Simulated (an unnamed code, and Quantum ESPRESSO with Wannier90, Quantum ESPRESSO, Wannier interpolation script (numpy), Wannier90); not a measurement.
## Do two codes agree on the Hall response of 2H TaSe2 monolayer?

Aim: run one cell of 2H TaSe2 monolayer through two programs and see how far the Hall conductivities agree, and at what cost.

Program: unnamed code, and Quantum ESPRESSO with Wannier90. Level of theory: PBE, plane waves, spinors with spin–orbit coupling; Wannier interpolation. Results are calculated unless marked as measured.

### Step 1. Starting point

The cell holds 3 atoms: 1 Ta and 2 Se. Its edges and angles: a = 3.695 Å, b = 3.695 Å, c = 16.760 Å, α = 90.0°, β = 90.0°, γ = 120.0°. own sheet built from covalent radii, 13 A of vacuum; start for a relaxation. Vacuum lies along c.

Structure file:

```cif
data_structure
_symmetry_space_group_name_H-M 'P 1'
_symmetry_Int_Tables_number 1
_cell_length_a 3.6946
_cell_length_b 3.6946
_cell_length_c 16.7600
_cell_angle_alpha 90.000
_cell_angle_beta 90.000
_cell_angle_gamma 120.000
_cell_volume 198.13
loop_
_atom_site_label
_atom_site_type_symbol
_atom_site_fract_x
_atom_site_fract_y
_atom_site_fract_z
_atom_site_occupancy
Ta1 Ta 0.00000 0.00000 0.50000 1
Se2 Se 0.33333 0.66667 0.61205 1
Se3 Se 0.33333 0.66667 0.38795 1
```

 

### Step 2. Coarse relaxation

The built sheet is only a guess, so atoms and in-plane cell are relaxed first, cheaply: no spin–orbit coupling and a coarse mesh. The height of the cell is held.

input.yaml reads:

```yaml
crystal:
  lattice:
    - [3.6946, 0.0, 0.0]
    - [-1.8473, 3.199617, 0.0]
    - [0.0, 0.0, 16.76]
  atoms:
    - { symbol: Ta, position: [0.0, 0.0, 0.5] }
    - { symbol: Se, position: [0.33333333, 0.66666667, 0.61205341] }
    - { symbol: Se, position: [0.33333333, 0.66666667, 0.38794659] }
kpoints:
  mp_grid: { grid: [5, 5, 1] }
scf:
  occupations: { method: fermi_dirac, width: 0.05 }
  max_iter: 100
  lower_state_search: "off"
hamiltonian:
  xc: pbe
  pseudopotentials: { kind: paw, paw: { folder: soft_1 } }
relax:
  adjacent_minimum: "off"
  f_tol: 0.05
  max_steps: 40
  cell: { fix: [c, alpha, beta] }
```

Run with:

```sh
$ dft run input.yaml --threads 4 --pin off --max-ram 10240MiB --backend cpu --events-out ev --progress --plain --runs-dir out
```

Numbers of over 12 decimals in the logs are rounded to 6 here.

Log:

```text
Engine: dft, aarch64-unknown-linux-gnu
Pseudopotentials: kind: paw
Pseudopotential: Ta, paw, valence charge 13, recommended cutoff 420 eV (normal), soft_1/Ta.paw
Pseudopotential: Se, paw, valence charge 16, recommended cutoff 420 eV (normal), soft_1/Se.paw
Functional definition: PBE
  parameter kappa = 0.804
  parameter beta = 0.066725
  exchange = pbe_x(kappa = kappa, mu = beta*pi^2/3)
[...]
F+E_penalty+E_count = -20873.88687253 eV   max|allowed force component| = 2.008e-3 eV/Å   (the final SCF, on the basis selected at the relaxed cell)
  cell:  # Å, volume = 175.8099 Å³
    - [3.480321, 0, 0]
    - [-1.740161, 3.014047, 0]
    - [0, 0, 16.76]
  atoms:
    - { symbol: Ta, position: [3.700743442989876e-17, 3.289549685743081e-17, 0.5] }
    - { symbol: Se, position: [0.333333, 0.666667, 0.599562] }
    - { symbol: Se, position: [0.333333, 0.666667, 0.400438] }
[key lines of the parts left out:]
SCF converged after 6 iterations
Free energy (F): -20873.886873 eV
Fermi energy:    0.795144 eV
P = ⅓ Tr σ = -0.0315 GPa (-0.315 kbar)
```

Run time: 3.5 s. Hardware: 4 threads of Arm Neoverse V2, shared host; peak memory 0.39 GiB; 12 s of CPU time.

The steps of the relaxation:

```
step  energy less that of the first step (eV)  largest force component (eV/Å)  pressure (GPa)  volume (Å³)
   1                                   0.0000                          2.8024           -6.60       198.13
   2                                  -0.9150                          0.8120           -3.27       192.57
   3                                  -1.1224                          0.5589            1.19       174.00
   4                                  -1.1420                          0.1494           -0.22       175.43
   5                                  -1.1435                          0.0026           -0.03       175.81
  6*                                  -1.1427                          0.0020           -0.03       175.81
```

Relaxation steps marked * repeat the geometry before them on a plane-wave basis chosen anew for their cell, so energy and pressure can jump there.

The run keeps the 12 symmetry operations that it works with, so distortions that break them were not tested.

```
cell as run  before  after  change
      a (Å)   3.695  3.480  -5.8 %
      b (Å)   3.695  3.480  -5.8 %
```

The atoms that moved most (Å, along periodic axes as changes of fractional coordinates times the final cell, across vacuum about the mean position):

```
atom     dx     dy      dz  length
 Se3  0.000  0.000   0.209   0.209
 Se2  0.000  0.000  -0.209   0.209
```

Final coordinates:

```xyz
3
Lattice="3.4803 0.0000 0.0000 -1.7402 3.0140 0.0000 0.0000 0.0000 16.7600" Properties=species:S:1:pos:R:3
Ta    0.0000    0.0000    8.3800
Se    0.0000    2.0094   10.0487
Se    0.0000    2.0094    6.7113
```

### Step 3. Relaxation

A finer mesh and a tighter force limit finish the relaxation; a new start also renews the basis for the changed cell.

input.yaml, the sections that differ from step 2:

```yaml
crystal:
  lattice:
    - [3.4803213969, 0.0, 0.0]
    - [-1.7401606985, 3.0140467431, 0.0]
    - [0.0, 0.0, 16.76]
  atoms:
    - { symbol: Ta, position: [0.0, 0.0, 0.5] }
    - { symbol: Se, position: [0.3333333333, 0.6666666667, 0.5995623543] }
    - { symbol: Se, position: [0.3333333333, 0.6666666667, 0.4004376457] }
kpoints:
  mp_grid: { grid: [8, 8, 1] }
relax:
  adjacent_minimum: "off"
  f_tol: 0.01
  max_steps: 60
  cell: { fix: [c, alpha, beta] }
# scf, hamiltonian: as in step 2
```

Log:

```text
[...]
Crystal: 3 atoms, lattice volume = 175.810 Å³
Basis set: ecut = 420 eV, 3435 PW (Γ), exchange–correlation on 48×48×240 points (8 copies of the dense FFT grid, shifted against one another)
Bands: 27, of which v1, the nominal top of the filled ones, is band 23 counted from 1 (22 counted from 0)
Symmetry: 12 space group operations
[...]
k-points: 10 of 64 (time reversal used)
[...]
P = ⅓ Tr σ = -0.0209 GPa (-0.209 kbar)
--- Relaxed structure (3 steps of the walk, 2 accepted, 1 SCFs on fresh bases) ---
[...]
cell:  # Å, volume = 174.9116 Å³
    - [3.471418, 2.8793568308300644e-11, 0.0]
    - [-1.735709, 3.006337, 0.0]
    - [0.0, 0.0, 16.76]
  atoms:
    - { symbol: Ta, position: [0.0, -2.8783559898885975e-17, 0.500000] }
    - { symbol: Se, position: [0.333333, 0.666667, 0.600068] }
    - { symbol: Se, position: [0.333333, 0.666667, 0.399932] }
[key lines of the parts left out:]
SCF converged after 4 iterations
Free energy (F): -20873.868850 eV
Fermi energy:    0.726339 eV
```

It took 3.5 s on 4 threads; peak memory 0.37 GiB; 13 s of CPU time.

The steps of the relaxation:

```
step  energy less that of the first step (eV)  largest force component (eV/Å)  pressure (GPa)  volume (Å³)
   1                                   0.0000                          0.0797           -0.01       175.81
   2                                   0.0043                          0.2413           -0.19       173.30
   3                                  -0.0011                          0.0056           -0.02       174.91
  4*                                  -0.0011                          0.0055           -0.02       174.91
```

Relaxation steps marked * repeat the geometry before them on a plane-wave basis chosen anew for their cell, so energy and pressure can jump there. Relaxation step 2 was tried and not accepted.

The run keeps the 12 symmetry operations that it works with, so distortions that break them were not tested.

```
cell as run  before  after  change
      a (Å)   3.480  3.471  -0.3 %
      b (Å)   3.480  3.471  -0.3 %
```

The relaxed structure:

```
Ta Se
1.0
     3.47142    0.00000    0.00000
    -1.73571    3.00634    0.00000
     0.00000    0.00000   16.76000
Ta Se
1 2
Direct
  0.00000 0.00000 0.50000
  0.33333 0.66667 0.60007
  0.33333 0.66667 0.39993
```

### Step 4. Self-consistent run, the unnamed code

Without spin–orbit coupling the spin Hall conductivity of a non-magnetic crystal vanishes, so the run uses two-component states. It also sets the energy scale for the windows of the Wannier step. A path through the zone is solved too, as a test for the model.

input.yaml reads:

```yaml
crystal:
  lattice:
    - [3.4714184775, 0.0, 0.0]
    - [-1.7357092388, 3.0063365887, 0.0]
    - [0.0, 0.0, 16.76]
  atoms:
    - { symbol: Ta, position: [0.0, 0.0, 0.5] }
    - { symbol: Se, position: [0.3333333333, 0.6666666667, 0.6000679444] }
    - { symbol: Se, position: [0.3333333333, 0.6666666667, 0.3999320556] }
kpoints:
  mp_grid: { grid: [7, 7, 1] }
  band_path:
    path:
      - [0.0, 0.0, 0.0]
      - [0.5, 0.0, 0.0]
      - [0.3333333333, 0.3333333333, 0.0]
      - [0.0, 0.0, 0.0]
    npoints: 15
scf:
  occupations: { method: fermi_dirac, width: 0.05 }
  n_extra_bands: 13
  max_iter: 120
  lower_state_search: "off"
hamiltonian:
  xc: pbe
  pseudopotentials: { kind: paw_fr, paw: { folder: soft_1 } }
magnetization:
  noncollinear: true
  spin_orbit: true
output:
  write_bands: true
  eigenvalues: true
checkpoint:
  write: ck
accuracy: medium
```

Log:

```text
[...]
non-collinear run that drives no moment, with spin-orbit: no starting moment large enough to seed its density (crystal.atoms[].spin), no starting occupations that ask for one, no magnetisation constraint and no magnetic field, so the semilocal B_xc is pinned to zero
Crystal: 3 atoms, lattice volume = 174.912 Å³
Basis set: ecut = 420 eV, 3387 PW (Γ)
[...]
k-point 0: bands = [... 41 lower, -0.3247, -0.0004, -0.0004, 1.4620, 1.4620, 3.7522, 3.7522, 3.9018, ... 9 higher]
  k-point 1: bands = [... 41 lower, -0.5905, -0.2029, -0.2029, 1.2223, 1.2223, 3.4181, 3.4181, 3.6942, ... 9 higher]
  k-point 2: bands = [... 41 lower, -0.7492, -0.4245, -0.4245, 0.5116, 0.5116, 3.4103, 3.4103, 3.6429, ... 9 higher]
  k-point 7: bands = [... 41 lower, -1.9069, -0.8949, -0.8797, 1.0032, 1.3220, 3.1151, 3.1981, 4.2531, ... 9 higher]
[key lines of the parts left out:]
SCF converged after 9 iterations
Magnetization: |M| = 0.0000 μB,  M = (+0.0000, +0.0000, +0.0000) μB
Free energy (F): -20896.797044 eV
Fermi energy:    0.760522 eV
```

The job ended after 22 s (4 threads; peak memory 1 GiB).

This step gave:

```yaml
fermi_energy: 0.7605 eV
```

The run, held to time reversal, converged; its Fermi energy lies at 0.76 eV on this program's zero.

### Step 5. Topological invariants

The run restarts from the converged density, follows the filled states over planes of the zone, and reads parities where the symmetry of the state allows it.

input.yaml, the sections that differ from step 4:

```yaml
kpoints:
  mp_grid: { grid: [7, 7, 1] }
checkpoint:
  read: ck
output:
  topological_invariants: true
# crystal, scf, hamiltonian, magnetization, accuracy: as in step 4
```

Log:

```text
[...]
Crystal: 3 atoms, lattice volume = 174.912 Å³
Basis set: ecut = 420 eV, 3387 PW (Γ)
Bands: 58, of which v1, the nominal top of the filled ones, is band 45 counted from 1 (44 counted from 0)
Symmetry: 12 space group operations + 12 with time reversal
[...]
k-points: 8 of 49 (time reversal used)
[...]
smallest gap kept 0 eV, known to 1.0e-4 eV, at k = (0.1429, 0.8571, 0.0000) in reciprocal vectors, cells: 12
  smallest direct gap kept (no minimum is searched for): 0 eV, known to 1.0e-4 eV, at k = (0.0000, 0.1429, 0.0000) in reciprocal vectors
  plane       ν
  k3 = 0      –   in a cell that reaches it, or an image of one, bands 45 and 46 touch: smallest gap kept 0 eV, known to 1.0e-4 eV, at k = (0.0000, 0.1429, 0.0000) in reciprocal vectors
[key lines of the parts left out:]
Converged-ψ floor refinement (derivative, response, wavefunction or occupation consumer): ⟨swp⟩=7.0  Hψ=2953  notcnv=0
SCF converged after 3 iterations
Magnetization: |M| = 0.0000 μB,  M = (+0.0000, +0.0000, +0.0000) μB
Free energy (F): -20896.797044 eV
Fermi energy:    0.760540 eV
```

It took 39 s on 4 threads; peak memory 0.96 GiB.

Planes of the zone:

```
normal   place                         result
    b3  centre  bands touch or are unresolved
```

With an odd number of electrons, Kramers partners tie the last filled band to the next, so the system conducts and no index is defined.

### Step 6. Overlaps and projections

Hall sums need up to millions of k-points, far too many to solve directly. Wannier functions carry the Hamiltonian from a coarse mesh to any point. States in the frozen window are kept exactly on the mesh, and the wide outer window gives the s and p orbitals states to project on.

Trial orbitals: Ta 6s, Ta 5d, Se 4s and Se 4p (28 spinor functions). The windows are counted from the Fermi energy of the run before: outer to 11.6 eV above it, frozen to 3.0 eV.

input.yaml: that of step 5 with these lines changed.

```diff
@@ -26,2 +26,10 @@
 output:
-  topological_invariants: true
+  wannier:
+    kmesh: [5, 5, 1]
+    projections:
+      - { species: Ta, l: s, shell: 6 }
+      - { species: Ta, l: d, shell: 5 }
+      - { species: Se, l: s, shell: 4 }
+      - { species: Se, l: p, shell: 4 }
+    seedname: w
+    disentanglement: { window: [-13.4, 12.35], frozen_window: [-13.4, 3.76] }
```

Log:

```text
[...]
Crystal: 3 atoms, lattice volume = 174.912 Å³
Basis set: ecut = 420 eV, 3387 PW (Γ)
Bands: 58, of which v1, the nominal top of the filled ones, is band 45 counted from 1 (44 counted from 0)
Symmetry: 12 space group operations + 12 with time reversal
[...]
k-points: 8 of 49 (time reversal used)
Projection manifold: j_resolved (fully-relativistic pseudo-atomic orbitals)
[...]
k-point 0: bands = [... 41 lower, -0.3247, -0.0003, -0.0003, 1.4620, 1.4620, 3.7522, 3.7522, 3.9018, ... 9 higher]
  k-point 1: bands = [... 41 lower, -0.5905, -0.2029, -0.2029, 1.2223, 1.2223, 3.4181, 3.4181, 3.6942, ... 9 higher]
  k-point 2: bands = [... 41 lower, -0.7492, -0.4245, -0.4245, 0.5116, 0.5116, 3.4103, 3.4103, 3.6429, ... 9 higher]
  k-point 7: bands = [... 41 lower, -1.9069, -0.8949, -0.8797, 1.0032, 1.3220, 3.1152, 3.1981, 4.2531, ... 9 higher]
[key lines of the parts left out:]
SCF converged after 3 iterations
Magnetization: |M| = 0.0000 μB,  M = (+0.0000, +0.0000, +0.0000) μB
Free energy (F): -20896.797044 eV
Fermi energy:    0.760540 eV
```

Wall time 19 s (4 threads); peak memory 0.98 GiB.

The run warns that some states missed the solver's threshold; the test on the path below shows whether that reached the model.

The run wrote the overlaps, projections and energies for the next step.

(Part 1 of 3 ends here.)

[Logs and program files are shortened in this print: banners, set-up blocks, solver, clock and traceback lines can be left out without a mark of their own.]

[Logs are printed without paths, hosts, clocks, repeated set-up lines and the standing remarks that a program may print on its own settings, such as how far it seeks lower states.]

[Hosts, paths, dates, database ids (printed as entryN), source tags and the programs' standing remarks are cut or masked in the printed files.]

[Where a cell is said to come from a database of computed structures, the database is the Materials Project.]

[Lattice constants of own cells that a recipe calls measured were typed without a cited source.]

[This study's Quantum ESPRESSO runs used version 7.5.]
